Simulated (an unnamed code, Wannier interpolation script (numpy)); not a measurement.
# honeycomb Sb sheet capped with Br on both sides: intrinsic spin Hall effect, part 2 of 2

Aim: the intrinsic spin Hall conductivity of honeycomb Sb sheet capped with Br on both sides and its change with filling.

unnamed code; PBE, plane waves, spinors with spin–orbit coupling; Wannier interpolation.

So far. Step 4 (SCF on spinors): The run, held to time reversal, converged; its Fermi energy lies at -1.58 eV on this program's zero. Step 5 (Topological invariants): The Z₂ index is 1: the filled bands are those of a quantum spin Hall system, with protected edge states across the direct gap.

## Step 6: Overlaps and projections

Level of this step: PBE plane-wave DFT on spinors with spin-orbit coupling, PAW potentials; Wannier functions; PAW set soft_1 (unnamed code).

The dense sums are done on a tight-binding model made from this coarse mesh. The frozen window covers the Fermi energy, where the model has to be best; the outer window reaches high to give the trial orbitals states to project on.

Trial orbitals: Sb 5s, Sb 5p, Br 4s and Br 4p (32 spinor functions). The windows are counted from -1.42 eV, midway between the highest filled and the lowest empty state of the run before: outer to 10.0 eV above it, frozen to 1.7 eV.

input.yaml

```yaml
crystal:
  lattice:
    - [5.2460581362, 0.0, 0.0]
    - [-2.6230290681, 4.5432196157, 0.0]
    - [0.0, 0.0, 18.33]
  atoms:
    - { symbol: Sb, position: [0.3333333333, 0.6666666667, 0.4977680333] }
    - { symbol: Sb, position: [0.6666666667, 0.3333333333, 0.5022319667] }
    - { symbol: Br, position: [0.3333333333, 0.6666666667, 0.6377916941] }
    - { symbol: Br, position: [0.6666666667, 0.3333333333, 0.3622083059] }
kpoints:
  mp_grid: { grid: [5, 5, 1] }
scf:
  occupations: { method: fermi_dirac, width: 0.05 }
  n_extra_bands: 10
  max_iter: 120
  lower_state_search: "off"
hamiltonian:
  xc: pbe
  pseudopotentials: { kind: paw_fr, paw: { folder: soft_1 } }
magnetization:
  noncollinear: true
  spin_orbit: true
checkpoint:
  read: ck
output:
  wannier:
    kmesh: [3, 3, 1]
    projections:
      - { species: Sb, l: s, shell: 5 }
      - { species: Sb, l: p, shell: 5 }
      - { species: Br, l: s, shell: 4 }
      - { species: Br, l: p, shell: 4 }
    seedname: w
    disentanglement: { window: [-17.06, 8.58], frozen_window: [-17.06, 0.3] }
```

Started as:

```bash
$ dft run input.yaml --threads 4 --pin off --max-ram 10240MiB --backend cpu --events-out ev --progress --plain --runs-dir out
```

Numbers of over 12 decimals in the logs are rounded to 6 here.

What it wrote:

```text
[...]
Crystal: 4 atoms, lattice volume = 436.877 Å³
Basis set: ecut = 420 eV, 8539 PW (Γ)
Bands: 54, of which v1, the nominal top of the filled ones, is band 44 counted from 1 (43 counted from 0)
Symmetry: 12 space group operations + 12 with time reversal
[...]
k-points: 5 of 25
Projection manifold: j_resolved (fully-relativistic pseudo-atomic orbitals)
[...]
SCF iter   3: F=-18542.281591 eV  HF=-18542.281591 eV  |F-HF|=1.15e-8  |Δ(HF+E_count)|=   8.42e-9  Δρ=9.08e-7  dr2=6.31e-9  dr2_m=0.00e0 (ungated)  ethr=2.96e-11  |M|=0.00e0 ∫|m|=0.00e0 μB  |m|>n=0.0e0 m-floor=0.0e0 τ_xc=0.0e0  ⟨swp⟩=1.0  Hψ=335  notcnv=0
SCF 1 converged in 3 iterations: F = -18542.281591 eV  dr2 = 6.31e-9
[...]
WARN: eigensolver did not converge (k=0): 2 band(s) unlocked after 20 sweeps at ethr=1.21e-12 eV (storage-precision floor; scheduled 1.00e-12 eV) (lowest unlocked band 52, counted from 0; max residual 3.48e-4 eV among the unlocked bands, 3.48e-4 eV over every band; other slots of this pass that fall short are told together in one closing line; warning suppressed until the next SCF loop or pass starts)
WARN: eigensolver did not converge in 5 slots of this pass, the one above among them; of largest residual over every band (k=2): 2 band(s) unlocked (lowest unlocked band 52, counted from 0; max residual 9.43e-4 eV among the unlocked bands, 9.43e-4 eV over every band); of lowest unlocked band (k=3): band 51
the Wannier pass solved 5 of the 9 points of its mesh, and has the states at the others by symmetry: states obtained by the crystal's operations at points that were solved too leave a residual of 2.17e-13 eV (read by the count's bands and the next), within 1.11e-5 eV
[...]
SCF converged after 3 iterations
Magnetization: |M| = 0.0000 μB,  M = (+0.0000, +0.0000, +0.0000) μB
Absolute magnetization: 0.0000 μB (∫|m|)
  site 0: m = (+0.0000, +0.0000, +0.0000) μB, |m| = 0.0000 μB  (R = 1.06 Å)
  site 1: m = (+0.0000, +0.0000, +0.0000) μB, |m| = 0.0000 μB  (R = 1.06 Å)
  site 2: m = (+0.0000, +0.0000, +0.0000) μB, |m| = 0.0000 μB  (R = 1.06 Å)
  site 3: m = (+0.0000, +0.0000, +0.0000) μB, |m| = 0.0000 μB  (R = 1.06 Å)
Free energy (F): -18542.281591 eV
[...]
Internal energy: -18542.281590 eV  (E = F + TS)
E sigma→0 (E₀):  -18542.281590 eV
Entropy (-TS):   -0.000000 eV (-0.000 meV/atom)
Fermi energy:    -1.581382 eV
[...]
--- Band table (eV; the first three rows and the last of 5) ---
  k-point 0: bands = [... 40 lower, -3.4677, -3.4677, -3.0964, -3.0964, -0.9356, -0.9356, -0.5144, -0.5144, ... 6 higher]
  k-point 1: bands = [... 40 lower, -3.4388, -3.4388, -3.1422, -3.1422, -0.7572, -0.7572, -0.2849, -0.2849, ... 6 higher]
  k-point 2: bands = [... 40 lower, -3.4453, -3.4453, -3.0837, -3.0837, -0.2444, -0.2444, 0.0916, 0.0916, ... 6 higher]
  k-point 4: bands = [... 40 lower, -3.5898, -3.5898, -2.3017, -2.3017, -0.6404, -0.6404, 0.1631, 0.1631, ... 6 higher]
```

Wall time 26 s (4 threads of Intel Xeon 6975P-C (Granite Rapids), shared host); peak memory 2.2 GiB.

The run warns that some states missed the solver's threshold; the test on the path below shows whether that reached the model.

The run wrote the overlaps, projections and energies for the next step.

## Step 7: Sums over the zone

The spin Berry curvature peaks sharply where spin–orbit coupling splits states near the Fermi energy, so the sum is repeated on finer meshes, and a temperature smooths the occupation step.

A script picks the subspace from the projections, lowers the spread by a short descent, and takes spin and orbital operators from the orthonormalised projections. Pairs of states closer than 0.02 eV are damped in the spin and orbital sums (the key broadening serves the optics alone). Meshes are rounded to multiples of the Wannier mesh, and the results are averaged over the point group, which imposes its zeros and equalities. The tops of the windows are set anew from the energies on the Wannier mesh. The cell holds 18.3 Å along the normal, vacuum included. Logs give S/cm of that cell; tables and results give the sheet's conductance, and components with a current or field along the normal have no meaning.

berry.in

```
seed = w
model = projections
fermi_energy = -1.42025
temperature = 100
threads = 4
meshes = 36 36 1  78 78 1  114 114 1
reduce_mesh = true
outer_window = -17.06 8.39
frozen_window = -17.06 0.56
subspace_iterations = 15
spread_steps = 150
start = atomic
broadening = 0.1
bands_file = bands.tsv
path = 0 0 0  0.5 0 0  0.33333333 0.33333333 0  0 0 0
check_window = 1.7
```

Started as:

```bash
$ python berry.py berry.in
```

What it wrote:

```text
Wannier interpolation of Berry-phase quantities

 bands 96, functions 32, k-points 9 (3 3 1), neighbours 8
 states in the outer window: 64 to 74; frozen: 28 to 30
 subspace: Omega_I = 39.5737 A^2 after 15 iterations; least singular value of the projections 5.41e-01; spread descent 150 steps; share on the trial orbitals 0.9925
 total spread 48.3065 A^2
   n      centre (A)                     spread (A^2)
   1    0.5923    3.3726    9.2818     1.7924
   2   -0.5927    3.3724    9.2815     1.7920
   3    2.0296    1.1712    9.0483     1.7903
   4    3.2151    1.1707    9.0476     1.7925
   5    0.0009    3.0290    8.4034     1.9590
   6   -0.0005    3.0289    8.4035     1.9593
[...]
sums are averaged over 24 operations of the point group (12 with time reversal)

 bands on the path within 1.7 eV of the Fermi level: miss against the run's own, r.m.s. 52.3 meV, largest 163 meV (560 levels)
 model ready after 1 s

 anomalous Hall conductivity at the Fermi level (S/cm)
   mesh            T = 0: yz          zx          xy    |  T: yz          zx          xy       seconds   points summed
   36   36    1          0.0         0.0         0.0  |         0.0         0.0         0.0       0.5      1296
   78   78    1          0.0         0.0         0.0  |         0.0         0.0         0.0       0.3       630
  114  114    1          0.0         0.0         0.0  |         0.0         0.0         0.0       0.5      1260
 mesh 36 36 1: spin Hall z:xy x:yz y:zx     216.1      -0.7       3.7; orbital     107.7      32.4     -11.3; Nernst   0.000   0.000   0.000
 mesh 78 78 1: spin Hall z:xy x:yz y:zx     216.4      -0.7       3.7; orbital     107.5      32.4     -11.3; Nernst   0.000   0.000   0.000
 mesh 114 114 1: spin Hall z:xy x:yz y:zx     216.4      -0.7       3.7; orbital     107.5      32.4     -11.3; Nernst   0.000   0.000   0.000
 largest part removed by the averaging on the shifted mesh 36 36 1 (noise of model and mesh): ahc 0, shc 0, ohc 1

 at the Fermi level, T = 100 K: states below 24.000, density of states 0.000 /eV a cell
[...]
plasma energies xx yy zz (eV):    0.000    0.000    0.000
[...]
spin Hall conductivity ((hbar/e) S/cm); rows current, columns field
   x        -4.6        0.0        0.0
             0.0        4.6       -0.7
             0.0       -3.7        0.0
   y         0.0        4.6        0.7
             4.6        0.0        0.0
             3.7        0.0        0.0
   z         0.0      216.4        0.0
          -216.4        0.0        0.0
             0.0        0.0        0.0
 orbital (atom-centred) Hall conductivity ((hbar/e) S/cm); rows current, columns field
   x       -97.7        0.0        0.0
             0.0       97.7       32.4
             0.0       11.3        0.0
   y         0.0       97.7      -32.4
            97.7        0.0        0.0
           -11.3        0.0        0.0
   z         0.0      107.5        0.0
          -107.5        0.0        0.0
             0.0        0.0        0.0
[...]
done after 2 s
```

It took 2.7 s on 4 threads; peak memory 0.11 GiB.

The model misses the run's bands near the Fermi energy by more than 50 meV r.m.s. or 400 meV, so its sums are not taken as properties.

Read from the output:

```
least singular value of the projections            : 0.5413
miss along the path near the Fermi energy, r.m.s.  : 0.05232 eV
miss along the path near the Fermi energy, largest : 0.1634 eV
```

## Step 8: Summary of results

| Item | Value |
| --- | --- |
| Hall conductivities | none obtained |

What this shows: No Hall value is taken from this chain: the model missed its limits, as told above.

[Logs and program files are shortened in this print: banners, set-up blocks, solver, clock and traceback lines can be left out without a mark of their own.]

[Logs are printed without paths, hosts, clocks, repeated set-up lines and the standing remarks that a program may print on its own settings, such as how far it seeks lower states.]

[Hosts, paths, dates, database ids (printed as entryN), source tags and the programs' standing remarks are cut or masked in the printed files.]

[Where a cell is said to come from a database of computed structures, the database is the Materials Project.]

[Lattice constants of own cells that a recipe calls measured were typed without a cited source.]
